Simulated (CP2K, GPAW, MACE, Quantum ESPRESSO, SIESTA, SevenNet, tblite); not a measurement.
# Predicting plane-wave site energies from CP2K triple zeta, PBE: Ge in place of Si in H-capped Ge nanowire along [001] with a Si core (41 atoms)

The cell holds 41 atoms: 12 Ge, 9 Si and 20 H. Its edges and angles: a = 22.500 Å, b = 22.500 Å, c = 5.658 Å, α = 90.0°, β = 90.0°, γ = 90.0°. It derives from Ge (diamond-structure). Round section of size parameter 5.53 Å cut from diamond-structure Ge (a = 5.658 Å) along [001], 1 period, broken bonds capped with H, 12 Å of vacuum, Si core of radius 3.04 Å. Then the atoms were relaxed with MACE MP-0b3 medium in the fixed cell. Regions: wire, 21 atoms (12 Ge and 9 Si); hydrogen, 20 atoms (20 H). Vacuum lies along a and b. The structure repeats along c.

Calculated with Quantum ESPRESSO 7.5: PBE; plane waves, SSSP efficiency, 60/480 Ry; k-points Γ. The cheaper level is PBE; TZV2P-UZH, GTH-PBE potentials, 450 Ry; k-points Γ. Each row is one cell with Ge in place of Si, relaxed with MACE MP-0b3 medium; both levels solve the same cells, and energies are counted from site Si7 at each level.

```
energy from CP2K triple zeta, PBE (eV)  energy from plane waves (eV)  site
                                 0.000                             0   Si7
                                 0.004                             ?     ?
                                 0.055                       0.05196   Si8
                                 0.060                       0.05650  Si17
                                 0.169                        0.1817   Si9
```

**Question.** Fit a straight line to the rows given and interpolate to the withheld row.

Worked fit:

Take u as the energy from CP2K triple zeta, PBE and v as that from plane waves.

```
   u (eV)     v (eV)
        0          0
0.0552610  0.0519560
0.0598640  0.0564980
 0.169077   0.181665
```

With n = 4: mean u = 0.0710505, mean v = 0.0725298, Σ(u − ū)² = 0.015032, Σ(u − ū)(v − v̄) = 0.016356. Slope b = 0.016356 / 0.015032 = 1.0881; intercept a = v̄ − b ū = -0.0047779.

At the withheld site u = 0.004208, and v = a + b u.

Prediction at 0.004: -1.99e-4 eV. The run gave 0.003998 eV, so the fit is low by 0.0042 eV (2.3 % of the range of the table).

The slope of 1.1 says that CP2K triple zeta, PBE spreads the sites about as widely as plane waves do. Taken as it stands, without the line, its value misses the withheld site by 2.1e-4 eV. Among the rows given, the largest miss of the fit is at 0.000, by 0.0048 eV (2.6 % of the range of the table).

Limits: Few sites, one cell. The geometries are those of MACE MP-0b3 medium, not of DFT.

Measured cost of this study's runs, whether or not they are used above (41 atoms), on shared hosts:

| program | run | level | formula | k-mesh | basis | hardware | runs | wall time |
| --- | --- | --- | --- | --- | --- | --- | --- | --- |
| Quantum ESPRESSO's pw.x | SCF | PBE | Si9Ge12H20 | 1×1×1 | – | 4 MPI ranks of Arm Neoverse V1 | 1 | 5.1 min |
| Quantum ESPRESSO's pw.x | SCF | PBE | Si8Ge13H20 | 1×1×1 | – | 4 MPI ranks of Arm Neoverse V1 | 5 | 5.2 to 5.5 min each |

[Logs are printed without paths, hosts, clocks, repeated set-up lines and the standing remarks that a program may print on its own settings, such as how far it seeks lower states.]

[Hosts, paths, dates, database ids (printed as entryN), source tags and the programs' standing remarks are cut or masked in the printed files.]
